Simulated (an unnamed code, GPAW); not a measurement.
# Geometry or basis: what sets the conductance of a Fe chain with CO on top of one atom, part 3 of 4

Aim: the conductance of a Fe chain with CO on top of one atom after relaxation, and whether geometry, basis or functional moves it most.

GPAW 26.7.0 and the unnamed code; unnamed-code plane waves; relaxation of the junction with the lead ends held; PAW set soft_1 (the session's first sound run).

So far, conductance (G₀): step 3 (plane-wave reference (PBE)) 0.774. Also conductance of the perfect lead (G₀): step 3 3.00.

### Step 4. Double-zeta polarised basis

Localised orbitals split the wire into layers that couple to their neighbours alone, which is what the Green's function method needs; double zeta with polarisation is the usual level for numbers.

This step: GPAW LCAO, PAW setups; Landauer transmission from Green's functions with principal layers (ASE), zero bias (GPAW 26.7.0).

Contents of run.py:

```python
import json
import numpy as np
from ase import Atoms
from ase.transport.calculators import TransportCalculator
from gpaw import GPAW, FermiDirac
from gpaw.lcao.tools import get_lcao_hamiltonian
from scipy.linalg import eigh

# The junction with lead layers at both ends, along the third cell vector
device = Atoms(
    ['Fe', 'Fe', 'Fe', 'Fe', 'Fe', 'Fe', 'Fe', 'C', 'O', 'Fe', 'Fe', 'Fe', 'Fe', 'Fe', 'Fe'],
    positions=[
        [4.50000, 4.50000, 1.13000],
        [4.50000, 4.50000, 3.39000],
        [4.50000, 4.50000, 5.65000],
        [4.50000, 4.50000, 7.91000],
        [4.34039, 4.49987, 10.55978],
        [5.26003, 4.51141, 12.54337],
        [4.41683, 4.50294, 14.76336],
        [6.14238, 4.52385, 14.70499],
        [7.33857, 4.53763, 14.67400],
        [5.33658, 4.50827, 16.91720],
        [4.30170, 4.49853, 18.83996],
        [4.50000, 4.50000, 21.47000],
        [4.50000, 4.50000, 23.73000],
        [4.50000, 4.50000, 25.99000],
        [4.50000, 4.50000, 28.25000]],
    cell=[[9.0, 0.0, 0.0], [0.0, 9.0, 0.0], [0.0, 0.0, 29.38]],
    pbc=True,
    magmoms=[3.0, 3.0, 3.0, 3.0, 3.0, 3.0, 3.0, 0.0, 0.0, 3.0, 3.0, 3.0, 3.0, 3.0, 3.0])

# One principal layer of the lead: the first 3 atoms of the device
lead = Atoms(
    ['Fe', 'Fe', 'Fe'],
    positions=[
        [4.50000, 4.50000, 1.13000],
        [4.50000, 4.50000, 3.39000],
        [4.50000, 4.50000, 5.65000]],
    cell=[[9.0, 0.0, 0.0], [0.0, 9.0, 0.0], [0.0, 0.0, 6.78]],
    pbc=True,
    magmoms=[3.0, 3.0, 3.0])

settings = dict(mode='lcao', basis='dzp', xc='PBE', h=0.18,
                occupations=FermiDirac(0.1), maxiter=250,
                mixer=dict(beta=0.05, nmaxold=8, weight=100.0),
                convergence=dict(density=0.0001))
energies = np.arange(-2, 2 + 1e-9, 0.025)
eta = 0.0001
n1, n2 = 1, 1
# k and -k transmit alike, so half of the mesh across the current serves
mesh = [(i, j) for i in range(n1) for j in range(n2) if (i, j) <= (-i % n1, -j % n2)]
weights = np.array([1 if (i, j) == (-i % n1, -j % n2) else 2 for i, j in mesh]) / (n1 * n2)

# [... helper functions left out ...]
fermi_lead = ground_state(lead, (1, 1, 17), 'lead.txt')
fermi_device = ground_state(device, (1, 1, 3), 'device.txt')
# [... loop over the mesh left out, but for ...]
        # Shift the lead onto the potential of the device's first layer
        shift = ((H[:, 0, 0] - H0[:, 0, 0]) / S0[0, 0]).real.mean()
# [...]
kT = 8.617333e-5 * 300
bias = [0.1, 0.2, 0.5, 1.0, 1.5, 2.0]
# [... integrals and printing left out ...]
```

On the command line:

```bash
> OMP_NUM_THREADS=1 OPENBLAS_NUM_THREADS=1 python run.py
```

What it wrote:

```text
basis functions: device 221, principal layer 45
Fermi level: lead -1.7343 eV, device -1.6858 eV; lead shifted by 0.0154 eV
largest coupling past the next layer 5.77e-05 eV, largest misfit of the first layer 0.134 eV
  E-E_F (eV)   T up        T down      [channel counts left out]
    -2.000    1.1119e+00  1.5591e-04
    -1.975    1.1018e+00  1.9209e-03
    -1.950    1.1266e+00  5.7556e-03
    -1.925    1.2204e+00  1.1610e-02
    -1.900    1.3507e+00  1.9214e-02
    -1.875    1.3787e+00  2.8119e-02
    -1.850    1.3092e+00  3.7766e-02
    -1.825    1.2461e+00  4.7578e-02
    -1.800    1.2613e+00  5.7039e-02
    -1.775    1.4305e+00  6.5740e-02
    -1.750    1.6949e+00  7.3408e-02
    -1.725    1.5210e+00  7.9893e-02
    -1.700    1.1161e+00  8.5154e-02
    -1.675    8.5516e-01  8.9230e-02
    -1.650    7.0822e-01  9.2213e-02
    -1.625    6.3203e-01  9.4224e-02
[...]
1.825    9.6562e-01  7.7138e-01
     1.850    9.6802e-01  7.5104e-01
     1.875    9.7033e-01  7.0270e-01
     1.900    9.7255e-01  6.1112e-01
     1.925    9.7468e-01  4.8250e-01
     1.950    9.7671e-01  3.5661e-01
     1.975    9.7864e-01  2.3964e-01
     2.000    9.8047e-01  1.4721e-01
conductance at 300 K: 0.74597 G0 a cell; thermopower -8.437 uV/K
current from the zero-bias T(E) at 0.1 V: 5.848 uA
current from the zero-bias T(E) at 0.2 V: 12.134 uA
current from the zero-bias T(E) at 0.5 V: 38.136 uA
current from the zero-bias T(E) at 1.0 V: 90.304 uA
current from the zero-bias T(E) at 1.5 V: 128.49 uA
current from the zero-bias T(E) at 2.0 V: 168.62 uA
```

This step gave:

```
conductance                                    : 0.7460 G₀
largest coupling past the next principal layer : 5.77e-5 eV
largest misfit of the first principal layer    : 0.1342 eV
shift that aligns the lead                     : 0.01541 eV
basis functions of the junction                : 221
basis functions of a principal layer           : 45
transmission at the Fermi level, spin up       : 0.9989
transmission at the Fermi level, spin down     : 0.4694
```

Each spin. Table of transmission, zone mean by energy, zero at the Fermi level:

| energy (eV) | T, spin up | T, spin down |
| --- | --- | --- |
| -2.000 | 1.11 | 1.6e-4 |
| -1.800 | 1.26 | 0.0570 |
| -1.750 | 1.69 | 0.0734 |
| -1.600 | 0.628 | 0.0954 |
| -1.550 | 1.16 | 0.0957 |
| -1.400 | 1.90 | 0.0881 |
| -1.200 | 0.971 | 0.0884 |
| -1.000 | 0.992 | 0.127 |
| -0.800 | 0.986 | 1.31 |
| -0.600 | 0.965 | 0.577 |
| -0.400 | 0.965 | 1.76 |
| -0.350 | 0.968 | 2.34 |
| -0.200 | 0.984 | 1.25 |
| 0.000 | 0.999 | 0.469 |
| 0.200 | 0.988 | 1.79 |
| 0.400 | 0.959 | 2.34 |
| 0.600 | 0.944 | 1.16 |
| 0.800 | 0.848 | 1.10 |
| 1.000 | 0.871 | 1.57 |
| 1.200 | 0.890 | 1.94 |
| 1.400 | 0.915 | 0.692 |
| 1.600 | 0.940 | 0.470 |
| 1.800 | 0.963 | 0.779 |
| 2.000 | 0.980 | 0.147 |

Not self-consistent under bias; the bias window is split evenly. The current through one cell, from the zero-bias transmission by bias:

| bias (V) | current through one cell, from the zero-bias transmission (μA) |
| --- | --- |
| 0.100 | 5.85 |
| 0.200 | 12.1 |
| 0.500 | 38.1 |
| 1.000 | 90.3 |
| 1.500 | 128 |
| 2.000 | 169 |

The transmission of the three most open eigenchannels by energy, zero at the Fermi level:

| energy (eV) | channel 1 up | channel 2 up | channel 3 up | channel 1 down | channel 2 down | channel 3 down |
| --- | --- | --- | --- | --- | --- | --- |
| -2.0000 | 0.897 | 0.155 | 0.0555 | 1.6e-4 | 0 | 0 |
| -1.7500 | 0.955 | 0.651 | 0.0828 | 0.0734 | 0 | 0 |
| -1.5000 | 0.501 | 0.146 | 0.109 | 0.0942 | 0 | 0 |
| -1.2500 | 0.941 | 0.0273 | 0.00130 | 0.0827 | 2.4e-4 | 3.3e-5 |
| -1.0000 | 0.992 | 2.5e-12 | 0 | 0.115 | 0.00992 | 0.00249 |
| -0.7500 | 0.980 | 0 | 0 | 0.935 | 0.409 | 0.0999 |
| -0.5000 | 0.959 | 0 | 0 | 0.947 | 0.298 | 0.156 |
| -0.2500 | 0.979 | 0 | 0 | 0.987 | 0.639 | 0.0827 |
| 0.0000 | 0.999 | 0 | 0 | 0.336 | 0.0812 | 0.0437 |
| 0.2500 | 0.981 | 0 | 0 | 0.944 | 0.895 | 0.179 |
| 0.5000 | 0.949 | 0 | 0 | 0.985 | 0.200 | 0.0135 |
| 0.7500 | 0.827 | 0 | 0 | 0.754 | 0.163 | 0.145 |
| 1.0000 | 0.871 | 0 | 0 | 0.981 | 0.560 | 0.0243 |
| 1.2500 | 0.896 | 0 | 0 | 0.843 | 0.583 | 0.160 |
| 1.5000 | 0.928 | 0 | 0 | 0.979 | 0.271 | 0.0529 |
| 1.7500 | 0.958 | 0 | 0 | 0.468 | 0.222 | 0.00505 |
| 2.0000 | 0.980 | 0 | 0 | 0.147 | 6.5e-11 | 1.1e-12 |

Site moment by atom:

| atom | site moment (μB) |
| --- | --- |
| Fe1 | 3.10 |
| Fe2 | 3.11 |
| Fe3 | 3.09 |
| Fe4 | 3.15 |
| Fe5 | 3.06 |
| Fe6 | 2.88 |
| Fe7 | 1.87 |
| C8 | -0.07 |
| O9 | -0.06 |
| Fe10 | 2.86 |
| Fe11 | 3.04 |
| Fe12 | 3.15 |
| Fe13 | 3.09 |
| Fe14 | 3.11 |
| Fe15 | 3.10 |

At the Fermi level T is 0.734 against 0.738 in plane waves. Couplings past the next layer reach 5.8e-5 eV, small enough to drop; the matrix elements of the cell's first layer differ from the bulk lead's by up to 0.13 eV. That layer keeps its own values in the calculation, and only beyond it is the lead taken as perfect. The Fermi levels of lead and junction count from different zeros of potential, one for each periodic cell; with both set to zero, the small remaining shift is what aligns them. By hand: G = 0.7460 × 77.48 μS = 57.8 μS, a resistance of 17.3 kΩ; at 0.1 V a linear junction would pass 5.78 μA, and the integral over the bias window gives 5.85 μA.

### Step 5. GPAW, szp: basis = "szp(dzp)"

One radial function a shell plus polarisation makes the matrices smaller; the question is what that costs.

run.py, as its differences from that of step 4:

```diff
@@ -42,3 +42,3 @@
 
-settings = dict(mode='lcao', basis='dzp', xc='PBE', h=0.18,
+settings = dict(mode='lcao', basis='szp(dzp)', xc='PBE', h=0.18,
                 occupations=FermiDirac(0.1), maxiter=250,
```

What it wrote:

```text
basis functions: device 135, principal layer 27
Fermi level: lead -0.0826 eV, device -0.1834 eV; lead shifted by 0.0056 eV
largest coupling past the next layer 5.85e-05 eV, largest misfit of the first layer 0.116 eV
  E-E_F (eV)   T up        T down      [channel counts left out]
    -2.000    6.0250e-01  7.4819e-02
    -1.975    6.3211e-01  4.6982e-02
    -1.950    6.7915e-01  2.6534e-02
[...]
1.975    9.9861e-01  6.5896e-01
     2.000    9.9876e-01  7.6409e-01
conductance at 300 K: 0.63853 G0 a cell; thermopower 12.53 uV/K
current from the zero-bias T(E) at 0.1 V: 4.9938 uA
current from the zero-bias T(E) at 0.2 V: 10.332 uA
current from the zero-bias T(E) at 0.5 V: 32.481 uA
current from the zero-bias T(E) at 1.0 V: 68.507 uA
current from the zero-bias T(E) at 1.5 V: 103.1 uA
current from the zero-bias T(E) at 2.0 V: 127.06 uA
```

This step gave:

```
conductance                                    : 0.6385 G₀
largest coupling past the next principal layer : 5.85e-5 eV
largest misfit of the first principal layer    : 0.1159 eV
shift that aligns the lead                     : 0.005621 eV
basis functions of the junction                : 135
basis functions of a principal layer           : 27
transmission at the Fermi level, spin up       : 0.8317
transmission at the Fermi level, spin down     : 0.4194
```

Each spin. The transmission, zone mean by energy, zero at the Fermi level:

| energy (eV) | T, spin up | T, spin down |
| --- | --- | --- |
| -2.000 | 0.603 | 0.0748 |
| -1.900 | 0.910 | 0.00442 |
| -1.800 | 1.22 | 0.00609 |
| -1.725 | 1.92 | 0.0229 |
| -1.700 | 1.51 | 0.0291 |
| -1.600 | 0.787 | 0.0530 |
| -1.500 | 0.973 | 0.0733 |
| -1.400 | 1.19 | 0.0903 |
| -1.325 | 1.82 | 0.102 |
| -1.300 | 1.30 | 0.106 |
| -1.200 | 1.02 | 0.120 |
| -1.100 | 0.995 | 0.137 |
| -1.000 | 0.994 | 0.177 |
| -0.900 | 0.998 | 0.240 |
| -0.800 | 0.997 | 0.378 |
| -0.700 | 0.993 | 0.726 |
| -0.600 | 0.994 | 1.96 |
| -0.500 | 0.999 | 0.526 |
| -0.400 | 0.993 | 0.749 |
| -0.300 | 0.970 | 1.79 |
| -0.200 | 0.930 | 1.73 |
| -0.175 | 0.918 | 1.98 |
| -0.100 | 0.881 | 0.691 |
| 0.000 | 0.832 | 0.419 |
| 0.100 | 0.790 | 0.356 |
| 0.200 | 0.761 | 0.961 |
| 0.300 | 0.749 | 0.967 |
| 0.400 | 0.749 | 0.751 |
| 0.500 | 0.575 | 1.03 |
| 0.600 | 0.661 | 1.03 |
| 0.700 | 0.690 | 1.34 |
| 0.800 | 0.716 | 0.318 |
| 0.900 | 0.744 | 0.231 |
| 1.000 | 0.776 | 0.884 |
| 1.100 | 0.811 | 0.893 |
| 1.200 | 0.846 | 1.08 |
| 1.300 | 0.881 | 1.18 |
| 1.400 | 0.913 | 1.06 |
| 1.500 | 0.942 | 0.461 |
| 1.600 | 0.964 | 0.729 |
| 1.700 | 0.981 | 0.447 |
| 1.800 | 0.992 | 0.307 |
| 1.900 | 0.997 | 1.09 |
| 2.000 | 0.999 | 0.764 |

The conductance, 0.639 G₀, lies 14 % below that of the dzp run.

### Step 6. GPAW, sz: basis = "sz(dzp)"

One function for each valence shell of the setup, as for a first survey of a large system.

run.py, as its differences from that of step 5:

```diff
@@ -42,3 +42,3 @@
 
-settings = dict(mode='lcao', basis='szp(dzp)', xc='PBE', h=0.18,
+settings = dict(mode='lcao', basis='sz(dzp)', xc='PBE', h=0.18,
                 occupations=FermiDirac(0.1), maxiter=250,
```

What it wrote:

```text
basis functions: device 86, principal layer 18
Fermi level: lead 0.2384 eV, device 0.0287 eV; lead shifted by 0.0068 eV
largest coupling past the next layer 5.86e-05 eV, largest misfit of the first layer 0.123 eV
  E-E_F (eV)   T up        T down      [channel counts left out]
    -2.000    7.7779e-01  2.8386e-01
    -1.975    8.0561e-01  2.1136e-01
    -1.950    8.3452e-01  1.5096e-01
[...]
1.975    7.6792e-01  8.7469e-02
     2.000    7.8701e-01  9.8533e-02
conductance at 300 K: 0.8308 G0 a cell; thermopower 2.41 uV/K
current from the zero-bias T(E) at 0.1 V: 6.582 uA
current from the zero-bias T(E) at 0.2 V: 13.801 uA
current from the zero-bias T(E) at 0.5 V: 37.032 uA
current from the zero-bias T(E) at 1.0 V: 78.565 uA
current from the zero-bias T(E) at 1.5 V: 114.85 uA
current from the zero-bias T(E) at 2.0 V: 131.13 uA
```

This step gave:

| Quantity | Value |
| --- | --- |
| conductance | 0.8308 G₀ |
| largest coupling past the next principal layer | 5.86e-5 eV |
| largest misfit of the first principal layer | 0.1229 eV |
| shift that aligns the lead | 0.006755 eV |
| basis functions of the junction | 86 |
| basis functions of a principal layer | 18 |
| transmission at the Fermi level, spin up | 0.8884 |
| transmission at the Fermi level, spin down | 0.6484 |

Each spin. Transmission, zone mean against energy, zero at the Fermi level:

| energy (eV) | T, spin up | T, spin down |
| --- | --- | --- |
| -2.000 | 0.778 | 0.284 |
| -1.900 | 0.890 | 0.0663 |
| -1.800 | 0.960 | 0.00303 |
| -1.700 | 1.61 | 0.00638 |
| -1.600 | 0.345 | 0.0296 |
| -1.500 | 0.637 | 0.0574 |
| -1.400 | 1.06 | 0.0830 |
| -1.325 | 1.70 | 0.109 |
| -1.300 | 1.12 | 0.117 |
| -1.200 | 0.991 | 0.155 |
| -1.100 | 0.885 | 0.225 |
| -1.000 | 0.781 | 0.321 |
| -0.900 | 0.754 | 0.474 |
| -0.800 | 0.804 | 0.712 |
| -0.700 | 0.893 | 1.02 |
| -0.625 | 0.950 | 2.07 |
| -0.600 | 0.963 | 1.59 |
| -0.500 | 0.992 | 0.963 |
| -0.400 | 0.996 | 1.43 |
| -0.325 | 0.994 | 2.24 |
| -0.300 | 0.993 | 2.20 |
| -0.200 | 0.978 | 1.40 |
| -0.100 | 0.942 | 1.32 |
| 0.000 | 0.888 | 0.648 |
| 0.100 | 0.829 | 0.969 |
| 0.200 | 0.780 | 0.621 |
| 0.300 | 0.753 | 1.17 |
| 0.400 | 0.763 | 0.484 |
| 0.500 | 0.828 | 1.11 |
| 0.600 | 0.861 | 1.09 |
| 0.700 | 0.107 | 1.54 |
| 0.800 | 0.0387 | 0.136 |
| 0.900 | 0.139 | 0.101 |
| 1.000 | 0.207 | 0.253 |
| 1.100 | 0.257 | 0.700 |
| 1.200 | 0.301 | 0.688 |
| 1.300 | 0.344 | 0.898 |
| 1.400 | 0.390 | 1.29 |
| 1.500 | 0.441 | 1.16 |
| 1.600 | 0.498 | 1.07 |
| 1.700 | 0.563 | 0.743 |
| 1.800 | 0.634 | 0.0887 |
| 1.900 | 0.710 | 0.379 |
| 2.000 | 0.787 | 0.0985 |

The conductance, 0.831 G₀, lies 11 % above that of the dzp run.

### Step 7. revPBE in the dzp basis: xc = "revPBE"

Back in the dzp basis, the functional changes from PBE to revPBE, to set the spread between functionals beside that between bases.

run.py, as its differences from that of step 6:

```diff
@@ -42,3 +42,3 @@
 
-settings = dict(mode='lcao', basis='sz(dzp)', xc='PBE', h=0.18,
+settings = dict(mode='lcao', basis='dzp', xc='revPBE', h=0.18,
                 occupations=FermiDirac(0.1), maxiter=250,
```

What it wrote:

```text
basis functions: device 221, principal layer 45
Fermi level: lead -1.5892 eV, device -1.5378 eV; lead shifted by 0.0213 eV
largest coupling past the next layer 6.15e-05 eV, largest misfit of the first layer 0.175 eV
  E-E_F (eV)   T up        T down      [channel counts left out]
    -2.000    1.1631e+00  3.5639e-04
    -1.975    1.3371e+00  2.3129e-03
    -1.950    1.4193e+00  6.0232e-03
[...]
1.975    9.8153e-01  1.7952e-01
     2.000    9.8327e-01  9.7938e-02
conductance at 300 K: 0.70682 G0 a cell; thermopower -7.394 uV/K
current from the zero-bias T(E) at 0.1 V: 5.5541 uA
current from the zero-bias T(E) at 0.2 V: 11.544 uA
current from the zero-bias T(E) at 0.5 V: 35.834 uA
current from the zero-bias T(E) at 1.0 V: 85.567 uA
current from the zero-bias T(E) at 1.5 V: 124.14 uA
current from the zero-bias T(E) at 2.0 V: 165.29 uA
```

This step gave:

* conductance: 0.7068 G₀
* largest coupling past the next principal layer: 6.15e-5 eV
* largest misfit of the first principal layer: 0.1751 eV
* shift that aligns the lead: 0.02129 eV
* basis functions of the junction: 221
* basis functions of a principal layer: 45
* transmission at the Fermi level, spin up: 0.9991
* transmission at the Fermi level, spin down: 0.3582

Each spin. Table of transmission, zone mean by energy, zero at the Fermi level:

| energy (eV) | T, spin up | T, spin down |
| --- | --- | --- |
| -2.000 | 1.16 | 3.6e-4 |
| -1.950 | 1.42 | 0.00602 |
| -1.800 | 1.59 | 0.0494 |
| -1.600 | 1.27 | 0.0789 |
| -1.450 | 1.98 | 0.0755 |
| -1.400 | 1.18 | 0.0726 |
| -1.200 | 0.990 | 0.0791 |
| -1.000 | 0.996 | 0.125 |
| -0.800 | 0.983 | 1.38 |
| -0.600 | 0.960 | 0.730 |
| -0.400 | 0.963 | 1.92 |
| -0.375 | 0.965 | 2.07 |
| -0.200 | 0.986 | 1.26 |
| 0.000 | 0.999 | 0.358 |
| 0.200 | 0.984 | 1.39 |
| 0.400 | 0.952 | 1.81 |
| 0.425 | 0.949 | 2.31 |
| 0.600 | 0.931 | 1.12 |
| 0.800 | 0.851 | 1.22 |
| 1.000 | 0.872 | 1.58 |
| 1.200 | 0.892 | 1.81 |
| 1.400 | 0.918 | 0.729 |
| 1.600 | 0.944 | 0.384 |
| 1.800 | 0.966 | 0.758 |
| 2.000 | 0.983 | 0.0979 |

The conductance, 0.707 G₀, lies 5.2 % below that of the dzp run.

(Part 3 of 4 ends here.)

[Logs are printed without paths, hosts, clocks, repeated set-up lines and the standing remarks that a program may print on its own settings, such as how far it seeks lower states.]

[Hosts, paths, dates, database ids (printed as entryN), source tags and the programs' standing remarks are cut or masked in the printed files.]
